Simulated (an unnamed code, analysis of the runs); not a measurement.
# Scatterers in a linear Ag chain, part 6 of 6

Which defect blocks the current most, and in which spin?

unnamed code; DFT LDA, plane waves, PAW; relaxation of a chain's period (the session's first sound run).

So far, conductance of the junction (G₀): step 5 (transmission between the leads, 13 atoms, defect S placed at the side, bridge …) 0.437; step 8 (transmission, 12 atoms, defect one Ag replaced by Si) 0.815; step 11 (transmission, 14 atoms, defect CO set into the chain) 0.0252.

## (12) Landauer integrals, 14 atoms

This step: Landauer integrals over the computed T(E), interpolated linearly between its energies (analysis of the runs above).

This step gave:

| Quantity | Value |
| --- | --- |
| conductance at 300 K, interpolated from T(E) | 0.02515 G₀ |
| thermopower at 300 K | 4.382 μV/K |
| Lorenz number over L0 | 0.9877 |

T(E) held rigid; rough near sharp steps of T(E). Conductance at 300 K against shift of the leads' level:

shift of the leads' level (eV), log10 conductance at 300 K (G₀) and a bar from the least value:
```
    -1.65       -3.5 
    -1.25       -2.7 ############
    -1.20       -2.0 #######################
    -1.10       -1.5 ##############################
    -1.05       -1.5 ##############################
    -0.95       -1.5 ##############################
    -0.85       -1.5 ##############################
    -0.80       -1.5 ##############################
    -0.70       -1.6 #############################
    -0.60       -1.6 #############################
    -0.55       -1.6 #############################
    -0.45       -1.6 #############################
    -0.40       -1.6 #############################
    -0.30       -1.6 #############################
    -0.20       -1.6 #############################
    -0.15       -1.6 #############################
    -0.05       -1.6 #############################
     0.05       -1.6 #############################
     0.10       -1.6 ############################
     0.20       -1.7 ############################
     0.25       -1.7 ###########################
     0.35       -1.7 ###########################
     0.45       -1.8 ##########################
     0.50       -1.8 ##########################
     0.60       -1.8 ##########################
     0.70       -1.8 ##########################
     0.75       -1.8 ##########################
     0.85       -1.8 ##########################
     0.90       -1.8 ##########################
     1.00       -1.8 ##########################
     1.10       -1.8 ##########################
     1.15       -1.8 ##########################
     1.25       -1.8 ##########################
     1.35       -1.8 ##########################
     1.40       -1.8 ##########################
     1.50       -1.8 ##########################
     1.55       -1.8 ##########################
     1.65       -1.8 ##########################
```

T(E) held rigid; rough near sharp steps of T(E). Table of thermopower at 300 K by shift of the leads' level:

shift of the leads' level (eV), thermopower at 300 K (μV/K) and a bar from the least value:
```
    -1.65        230 ##############################
    -1.20       -167 
    -1.05          0 #############
    -0.90          1 #############
    -0.80          4 #############
    -0.65          6 #############
    -0.50          1 #############
    -0.35         -3 ############
    -0.20         -2 #############
    -0.05          3 #############
     0.10          6 #############
     0.20          7 #############
     0.35          6 #############
     0.50          4 #############
     0.65          1 #############
     0.80          0 #############
     0.95         -1 #############
     1.10         -1 #############
     1.20         -1 #############
     1.35         -1 #############
     1.50          0 #############
     1.65          0 #############
```

The two levels move by half the bias each and T(E) is held rigid. Table of current from the zero-bias T(E) by bias:

```csv
bias (V),current from the zero-bias T(E) (μA)
0.000,0
0.100,0.195
0.200,0.388
0.300,0.578
0.400,0.764
0.500,0.945
0.600,1.12
0.700,1.29
0.800,1.46
0.900,1.62
1.000,1.77
1.100,1.93
1.200,2.09
1.300,2.25
1.400,2.41
1.500,2.58
1.600,2.75
1.700,2.92
1.800,3.09
1.900,3.27
2.000,3.45
```

The thermopower is 4.38 μV/K. The Lorenz ratio is 0.99, where the Wiedemann-Franz law gives 1. Moving the level by up to 0.1 eV either way gives 1.4 to 6.4 μV/K.

## (13) Outcome

```json
{"conductance of the perfect wire": "1.000 G₀", "conductance, S placed at the side, bridge site": "0.437 G₀", "thermopower, S placed at the side, bridge site": "3.65 μV/K", "conductance, one Ag replaced by Si": "0.815 G₀", "thermopower, one Ag replaced by Si": "2.44 μV/K", "conductance, CO set into the chain": "0.0252 G₀", "thermopower, CO set into the chain": "4.38 μV/K"}
```

What this shows: The lowest conductance comes with CO set into the chain (0.0252 G₀) and the highest with one Ag replaced by Si (0.815 G₀). With S placed at the side, bridge site, 44 % of the conductance of that run's own lead (1.000 G₀) is left. With one Ag replaced by Si, 81 % of the conductance of that run's own lead (1.000 G₀) is left. With CO set into the chain, 3 % of the conductance of that run's own lead (1.000 G₀) is left, so it blocks most of the current. Transport is coherent and elastic here: the atoms are frozen, so scattering by vibrations plays no part. Adsorbates are named by the site where they were placed; the distances after each relaxation show where they ended. The free region is short: held atoms still bear up to 0.6 eV/Å after a relaxation, and in that cell it isn't centred on the defect. In 2 runs the program finds the step of the lead's Hamiltonian too large, so longer leads may change the transmission. The adsorbed S moved by 1.8 Å in the relaxation, so the site named is where it was put. A cell with an odd number of electrons ran without spin; a level of the scatterer near the Fermi level could split if spin were allowed. The program marked the mesh across the current as unconverged: one point across may be too few, as where atoms come near their images or a face has no vacuum. The lead's cell of one atom keeps the chain straight and evenly spaced; a zigzag or dimerised form may lie lower.

Wall times in the study that this comes from, which may hold more runs than are used here (unnamed code, cutoff 420 eV), all on 4 threads of Arm Neoverse V2, shared host:

| run | level | formula | atoms | k-mesh | wall time |
| --- | --- | --- | --- | --- | --- |
| cell relaxation | LDA, spin-polarised | Ag | 1 | 1×1×30 | 5.4 s |
| SCF and transmission | LDA | Ag | 1 | 1×1×32 | 7.6 s |
| relaxation of atoms | LDA | Ag12S | 13 | 1×1×2 | 2.1 min |
| SCF, transmission and DOS | LDA | Ag12S | 13 | 1×1×4 | 58 s |
| relaxation of atoms | LDA | SiAg11 | 12 | 1×1×3 | 17 s |
| SCF, transmission and DOS | LDA | SiAg11 | 12 | 1×1×5 | 44 s |
| relaxation of atoms | LDA, spin-polarised | Ag12CO | 14 | 1×1×2 | 2.1 min |
| SCF, transmission and DOS | LDA | Ag12CO | 14 | 1×1×4 | 62 s |

[Logs are printed without paths, hosts, clocks, repeated set-up lines and the standing remarks that a program may print on its own settings, such as how far it seeks lower states.]

[Hosts, paths, dates, database ids (printed as entryN), source tags and the programs' standing remarks are cut or masked in the printed files.]
